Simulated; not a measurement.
**Lattice dynamics of GeF2 (model cell, started as fluorite)**

Aim: the vibrations of GeF2 (model cell, started as fluorite), their spectra, and whether the structure is stable.

Calculated with an electronic-structure code; DFT PBEsol, scalar-relativistic, plane waves, PAW.

The structure was built from a prototype and need not be the compound's stable phase.

## (1) The starting structure

The structure is cubic, space group Fm-3m (No. 225). The conventional cell has a = 5.304 Å, b = 5.304 Å, c = 5.304 Å, α = 90.00°, β = 90.00°, γ = 90.00°. Nearest to Ge lie 8 F at 2.30 Å. F has 4 Ge at 2.30 Å nearest. Farther neighbours and most contacts between anions are not listed.

As a file:

```cif
data_structure
_symmetry_space_group_name_H-M 'Fm-3m'
_symmetry_Int_Tables_number 225
_cell_length_a 5.3045
_cell_length_b 5.3045
_cell_length_c 5.3045
_cell_angle_alpha 90.000
_cell_angle_beta 90.000
_cell_angle_gamma 90.000
_cell_volume 149.25
loop_
_atom_site_label
_atom_site_type_symbol
_atom_site_symmetry_multiplicity
_atom_site_Wyckoff_symbol
_atom_site_fract_x
_atom_site_fract_y
_atom_site_fract_z
_atom_site_occupancy
Ge1 Ge 4 a 0.00000 0.00000 0.00000 1
F1 F 8 c 0.25000 0.75000 0.75000 1
```

## (2) Rough relaxation

A rough relaxation comes first, because large forces or stress need no tight tolerances yet.

input.yaml reads:

```yaml
crystal:
  lattice:
    - [0.0, 2.65223, 2.65223]
    - [2.65223, 0.0, 2.65223]
    - [2.65223, 2.65223, 0.0]
  atoms:
    - { symbol: Ge, position: [0.0, 0.0, 0.0] }
    - { symbol: F, position: [0.25, 0.25, 0.25] }
    - { symbol: F, position: [0.75, 0.75, 0.75] }
kpoints:
  mp_grid: { grid: [6, 6, 6] }
hamiltonian:
  xc: pbesol
scf:
  occupations: { method: gaussian, width: 0.1 }
output:
  forces: true
  stress: true
  eigenvalues: true
relax:
  adjacent_minimum: "off"
  f_tol: 0.05
  max_steps: 80
  cell: { stress_tol: 0.5 }
```

Launch:

```console
$ dft run input.yaml --threads 4 --pin off --max-ram 7168MiB --backend cpu --events-out ev --progress --plain --runs-dir out
```

Numbers of over 12 decimals in the logs are rounded to 6 here.

The log of the run:

```text
The last accepted step is kept in <dir> (removed where the run ends without a failure and the disk answers)
Engine: dft, aarch64-unknown-linux-gnu
Pseudopotentials: kind: paw
Pseudopotential: Ge, paw, valence charge 14, recommended cutoff 420 eV (normal), Ge.paw
Pseudopotential: F, paw, valence charge 7, recommended cutoff 420 eV (normal), F.paw
Functional definition: PBEsol
  exchange = pbesol_x
[...]
F+E_penalty+E_count = -5854.48372310 eV   max|allowed force component| = 8.789e-17 eV/Å   (the final SCF, on the basis selected at the relaxed cell)
  cell:  # Å, volume = 40.4853 Å³
    - [0, 2.725352, 2.725352]
    - [2.725352, 0, 2.725352]
    - [2.725352, 2.725352, 0]
  atoms:
    - { symbol: Ge, position: [0, 0, 0] }
    - { symbol: F, position: [0.25, 0.25, 0.25] }
    - { symbol: F, position: [0.750000, 0.750000, 0.750000] }
[key lines of the parts left out:]
SCF converged after 5 iterations
Free energy (F): -5854.483723 eV
Fermi energy:    6.788158 eV
P = ⅓ Tr σ = 0.1380 GPa (1.380 kbar)
```

Elapsed: 2 s, on 4 threads of Arm Neoverse V1, shared host; peak memory 0.3 GiB; 6.2 s of CPU time.

Step by step:

```csv
step,energy less that of the first step (eV),largest force component (eV/Å),pressure (GPa),volume (Å³)
1,0.0000,0.0000,9.41,37.31
2,-0.0687,0.0000,0.77,39.91
3,-0.0683,0.0000,0.06,40.16
4*,-0.0867,0.0000,0.91,40.16
5,-0.0864,0.0000,0.12,40.49
6*,-0.0877,0.0000,0.14,40.49
```

Relaxation steps marked * repeat the geometry before them on a plane-wave basis chosen anew for their cell, so energy and pressure can jump there.

Forces are held to the 48 operations that the run works with; a distortion that breaks them can't arise in this run.

```csv
"conventional cell, symmetrised",before,after,change
a (Å),5.304,5.451,+2.8 %
b (Å),5.304,5.451,+2.8 %
c (Å),5.304,5.451,+2.8 %
volume (Å³/atom),12.44,13.50,+8.5 %
```

The relaxed structure:

```cif
data_structure
_symmetry_space_group_name_H-M 'P 1'
_symmetry_Int_Tables_number 1
_cell_length_a 3.8542
_cell_length_b 3.8542
_cell_length_c 3.8542
_cell_angle_alpha 60.000
_cell_angle_beta 60.000
_cell_angle_gamma 60.000
_cell_volume 40.49
loop_
_atom_site_label
_atom_site_type_symbol
_atom_site_fract_x
_atom_site_fract_y
_atom_site_fract_z
_atom_site_occupancy
Ge1 Ge 0.00000 0.00000 0.00000 1
F2 F 0.25000 0.25000 0.25000 1
F3 F 0.75000 0.75000 0.75000 1
```

This step gave:

```
pressure           : 0.1380 GPa
gap on the k-mesh  : 3.707 eV
volume per atom    : 13.50 Å³
direct gap on mesh : 4.046 eV
```

In this step the volume went from 12.44 to 13.50 Å³/atom.

## (3) Bringing the structure to rest

Harmonic phonons are second derivatives at a point where the forces vanish, and they are wanted at zero stress, so atoms and cell are relaxed first.

input.yaml reads:

```yaml
crystal:
  lattice:
    - [0.0, 2.7253518186, 2.7253518186]
    - [2.7253518186, 0.0, 2.7253518186]
    - [2.7253518186, 2.7253518186, 0.0]
  atoms:
    - { symbol: Ge, position: [0.0, 0.0, 0.0] }
    - { symbol: F, position: [0.25, 0.25, 0.25] }
    - { symbol: F, position: [0.75, 0.75, 0.75] }
kpoints:
  mp_grid: { grid: [6, 6, 6] }
hamiltonian:
  xc: pbesol
scf:
  occupations: { method: gaussian, width: 0.02 }
output:
  forces: true
  stress: true
  eigenvalues: true
  write_density: true
  write_potential: true
  elf: true
  volumetric_format: npy
relax:
  adjacent_minimum: "off"
  f_tol: 0.005
  max_steps: 80
  cell: { stress_tol: 0.05 }
```

The log of the run:

```text
[...]
Crystal: 3 atoms, lattice volume = 40.485 Å³
Basis set: ecut = 420 eV, 749 PW (Γ), exchange–correlation on 54×54×54 points (8 copies of the dense FFT grid, shifted against one another)
Bands: 18, of which v1, the nominal top of the filled ones, is band 14 counted from 1 (13 counted from 0)
Symmetry: 48 space group operations
[...]
k-points: 16 of 216
[...]
SCF iter   1: F=—  HF=-5854.496884 eV  |F-HF|=—  |Δ(HF+E_count)|=         —  Δρ=1.38e-2  dr2=4.84e-2  ethr=1.77e-3  ⟨swp⟩=5.7  Hψ=1264  notcnv=0
[...]
SCF iter   6: F=-5854.483723 eV  HF=-5854.483723 eV  |F-HF|=9.91e-9  |Δ(HF+E_count)|=   2.59e-7  Δρ=4.69e-6  dr2=4.17e-9  ethr=3.57e-10  ⟨swp⟩=8.2  Hψ=1952  notcnv=0
SCF 1 converged in 6 iterations: F = -5854.483723 eV  dr2 = 4.17e-9
[...]
relax step   1: F+E_penalty+E_count = -5854.48372309 eV  Δ(F+E_penalty+E_count) = +0.000e0 eV  max|allowed force component| = 7.710e-18 eV/Å  Δτ_max = 0.0000 Å  P = +0.138 GPa  Ω = 40.485 Å³  (6 SCF iters, dr2 threshold 1.00e-7 eV, accepted)
Crystal: 3 atoms, lattice volume = 40.539 Å³
Basis set: ecut = 420 eV, 821 PW (Γ), exchange–correlation on 54×54×54 points (8 copies of the dense FFT grid, shifted against one another)
[...]
SCF iter   4: F=-5854.483529 eV  HF=-5854.483529 eV  |F-HF|=9.98e-9  |Δ(HF+E_count)|=   1.06e-7  Δρ=7.39e-6  dr2=2.80e-8  ethr=1.70e-10  ⟨swp⟩=5.5  Hψ=1623  notcnv=0
SCF 2 converged in 4 iterations: F = -5854.483529 eV  dr2 = 2.80e-8
relax step   2: F+E_penalty+E_count = -5854.48352907 eV  Δ(F+E_penalty+E_count) = +1.940e-4 eV  max|allowed force component| = 6.399e-17 eV/Å  Δτ_max = 0.0000 Å  P = +0.001 GPa  Ω = 40.539 Å³  energy of the carried Pulay correction = -2.174e-4 eV  (4 SCF iters, dr2 threshold 4.76e-8 eV, accepted)
[...]
SCF iter   6: F=-5854.484197 eV  HF=-5854.484197 eV  |F-HF|=5.46e-12  |Δ(HF+E_count)|=   2.50e-9  Δρ=2.80e-7  dr2=2.93e-11  ethr=1.00e-12  ⟨swp⟩=4.0  Hψ=1384  notcnv=0
SCF 3 converged in 6 iterations: F = -5854.484197 eV  dr2 = 2.93e-11
relax step   3: F+E_penalty+E_count = -5854.48419658 eV  Δ(F+E_penalty+E_count) = -6.675e-4 eV  max|allowed force component| = 6.862e-17 eV/Å  Δτ_max = 0.0000 Å  P = +0.013 GPa  Ω = 40.539 Å³  stress off target by 1.29e-2 GPa  SCF on the basis re-selected at this cell (its energy is not comparable with the rows above)  (6 SCF iters)
[...]
SCF converged after 6 iterations
Free energy (F): -5854.484197 eV
[...]
Internal energy: -5854.484197 eV  (E = F + TS)
E sigma→0 (E₀):  -5854.484197 eV
Fermi energy:    6.766446 eV
[...]
--- Stress (GPa, compression-positive) ---
        0.012852       0.000000      -0.000000
        0.000000       0.012852       0.000000
       -0.000000      -0.000000       0.012852
  P = ⅓ Tr σ = 0.0129 GPa (0.129 kbar)
--- Band table (eV; the first three rows and the last of 16) ---
  k-point 0: bands = [... 10 lower, 1.1091, 2.1907, 2.1907, 2.1907, 10.3345, 10.3345, 10.3345, 16.0950]
  k-point 1: bands = [... 10 lower, 1.1035, 2.0736, 2.0736, 3.2155, 9.9403, 10.6079, 10.6079, 17.1893]
  k-point 2: bands = [... 10 lower, 1.1248, 1.8130, 1.8130, 4.4390, 9.6923, 11.1787, 11.1787, 18.2486]
  k-point 15: bands = [... 10 lower, 1.8243, 2.7133, 2.8144, 4.8099, 9.5541, 11.2309, 12.0601, 14.1683]
--- Relaxed structure (2 steps of the walk, 2 accepted, 1 SCFs on fresh bases) ---
[...]
cell:  # Å, volume = 40.5394 Å³
    - [0, 2.726564, 2.726564]
    - [2.726564, 0, 2.726564]
    - [2.726564, 2.726564, 0.0]
  atoms:
    - { symbol: Ge, position: [0, 0, 0] }
    - { symbol: F, position: [0.25, 0.25, 0.25] }
    - { symbol: F, position: [0.75, 0.75, 0.75] }
```

Elapsed: 1.2 s, on 4 threads; peak memory 0.31 GiB; 3.5 s of CPU time.

Little changed from the start: no atom moved by 0.005 Å and no cell edge by 0.1 %.

This step gave:

- pressure: 0.01285 GPa
- volume per atom: 13.51 Å³
- direct gap on mesh: 4.045 eV

Electrostatic potential energy in the ac plane of a cell with a along [110], b along [-110] and c along [001] of the cube at fractional y = 0.000, with atoms of Ge and F within 0.2 Å of it. With pseudopotentials it is smooth inside the atoms' cores, unlike the true potential.

Ten even steps from '_' (-38 eV) to '@' (11 eV), each cell a mean:
```
__..++%%@@@@@@@@##--____..++%%@@@@@@@@##--__
::==##@@%%##%%@@%%++--::==##@@%%##%%@@%%++--
**##%%%%==..::##@@%%##**##%%%%==..::##@@%%##
@@@@@@%%::____++@@@@@@@@@@@@%%::____++@@@@@@
@@@@@@@@==..::##@@@@@@@@@@@@@@==..::##@@@@@@
@@@@@@@@@@##%%@@@@@@@@@@@@@@@@@@##%%@@@@@@@@
@@@@@@@@@@@@@@@@@@@@@@@@@@@@@@@@@@@@@@@@@@@@
@@@@@@@@@@@@@@@@@@@@@@@@@@@@@@@@@@@@@@@@@@@@
@@@@@@@@@@@@@@@@@@@@@@@@@@@@@@@@@@@@@@@@@@@@
@@@@@@@@##==++@@@@@@@@@@@@@@@@##==++@@@@@@@@
@@@@@@%%::____**@@@@@@@@@@@@%%::____**@@@@@@
%%%%@@%%::____++@@@@%%%%%%@@%%::____++@@@@%%
++**%%@@**--==%%%%##++++**%%@@**--==%%%%##++
..::**%%@@@@@@@@##==::..::**%%@@@@@@@@##==::
__..==%%@@@@@@@@**::____..==%%@@@@@@@@**::__
```
Columns run along a (7.7 Å; values clipped at the 3rd and 97th percentile), rows up along c (5.5 Å), edges of the conventional cell, whose origin can differ from the input's. Atoms in or near the plane, at fractional coordinates: Ge at (0.00, 0.00), Ge at (0.50, 0.00), F at (0.25, 0.25), F at (0.75, 0.25), F at (0.25, 0.75), F at (0.75, 0.75).

ELF in the ac plane of a cell with a along [110], b along [-110] and c along [001] of the cube at fractional y = 0.000, with atoms of Ge and F within 0.2 Å of it. It is the smooth field of the valence electrons, not physical close to the nuclei.

Ten even steps from '0' (0.00) to '9' (0.77), each cell a mean:
```
0242122234102421222341
4533688534445336885344
5326999832453269998324
2128978951221289789512
0027999951000279999510
0014788620000147886200
0001232100000012321000
0000000000000000000000
0002455310000024553100
0026999840000269998400
0028989951000289899510
3227989941332279899413
5435899733554358997335
2442465234324424652343
1242110144112421101441
```
Columns run along a (7.7 Å), rows up along c (5.5 Å), edges of the conventional cell, whose origin can differ from the input's. Atoms in or near the plane, at fractional coordinates: Ge at (0.00, 0.00), Ge at (0.50, 0.00), F at (0.25, 0.25), F at (0.75, 0.25), F at (0.25, 0.75), F at (0.75, 0.75).

Valence density in the ac plane of a cell with a along [110], b along [-110] and c along [001] of the cube at fractional y = 0.000, with atoms of Ge and F within 0.2 Å of it. It is the smooth field of the valence electrons, not physical close to the nuclei.

Ten steps, logarithmic in the rise over the least value, from '_' (0 e/Å³) to '@' (38 e/Å³), each cell a mean:
```
%%++::__________..--##%%++::__________..--##
==::....::::::....::--==::....::::::....::--
......::==**++--............::==**++--......
______::++##**==..__________::++##**==..____
______..==**++--..__________..==**++--..____
________::--::..______________::--::..______
____________________________________________
____________________________________________
________......________________......________
______..--====::____________..--====::______
______::++##**--..__________::++##**--..____
______::++##**--..__________::++##**--..____
::......--====::....::::......--====::....::
**==..............::++**==..............::++
@@**::__________..==%%@@**::__________..==%%
```
Columns run along a (7.7 Å), rows up along c (5.5 Å), edges of the conventional cell, whose origin can differ from the input's. Atoms in or near the plane, at fractional coordinates: Ge at (0.00, 0.00), Ge at (0.50, 0.00), F at (0.25, 0.25), F at (0.75, 0.25), F at (0.25, 0.75), F at (0.75, 0.75).

In this step the volume went from 13.50 to 13.51 Å³/atom.

## (4) Tight relaxation

Phonons need a cell at rest on their own settings, so the relaxation is repeated with tight tolerances on forces and stress, using the mesh and the filling of the phonon run that follows.

input.yaml reads:

```yaml
crystal:
  lattice:
    - [0.0, 2.7265642097, 2.7265642097]
    - [2.7265642097, 0.0, 2.7265642097]
    - [2.7265642097, 2.7265642097, 0.0]
  atoms:
    - { symbol: Ge, position: [0.0, 0.0, 0.0] }
    - { symbol: F, position: [0.25, 0.25, 0.25] }
    - { symbol: F, position: [0.75, 0.75, 0.75] }
kpoints:
  mp_grid: { grid: [8, 8, 8] }
hamiltonian:
  xc: pbesol
scf:
  occupations: { method: fixed }
output:
  forces: true
  stress: true
  eigenvalues: true
relax:
  adjacent_minimum: "off"
  f_tol: 0.001
  max_steps: 60
  cell: { stress_tol: 0.01 }
```

The log of the run:

```text
[...]
Crystal: 3 atoms, lattice volume = 40.539 Å³
Basis set: ecut = 420 eV, 821 PW (Γ), exchange–correlation on 54×54×54 points (8 copies of the dense FFT grid, shifted against one another)
Bands: 18, of which v1, the nominal top of the filled ones, is band 14 counted from 1 (13 counted from 0)
Symmetry: 48 space group operations
[...]
k-points: 29 of 512
[...]
k-point 28: bands = [... 10 lower, 1.1266, 2.7500, 2.7744, 4.8833, 10.3942, 10.3942, 12.0363, 14.3374]
--- Relaxed structure (2 steps of the walk, 2 accepted, 1 SCFs on fresh bases) ---
[...]
cell:  # Å, volume = 40.5444 Å³
    - [0, 2.726677, 2.726677]
    - [2.726677, 0, 2.726677]
    - [2.726677, 2.726677, 0]
  atoms:
    - { symbol: Ge, position: [0, 0, 0] }
    - { symbol: F, position: [0.25, 0.25, 0.25] }
    - { symbol: F, position: [0.75, 0.75, 0.75] }
[key lines of the parts left out:]
SCF converged after 5 iterations
Free energy (F): -5854.483777 eV
Fermi energy:    4.910903 eV
P = ⅓ Tr σ = 0.0010 GPa (0.010 kbar)
```

Elapsed: 1.5 s, on 4 threads; peak memory 0.32 GiB; 4.6 s of CPU time.

Little changed from the start: no atom moved by 0.005 Å and no cell edge by 0.1 %.

This step gave:

```
pressure           : 0.001032 GPa
direct gap on mesh : 4.046 eV
```

The forces vanish by symmetry and the pressure is 0.001 GPa, within the tolerances set. The cell now holds 13.51 Å³/atom.

(Continued in part 2 of 3.)

[Logs are printed without paths, hosts, clocks, repeated set-up lines and the standing remarks that a program may print on its own settings, such as how far it seeks lower states.]

[Hosts, paths, dates, database ids (printed as entryN), source tags and the programs' standing remarks are cut or masked in the printed files.]
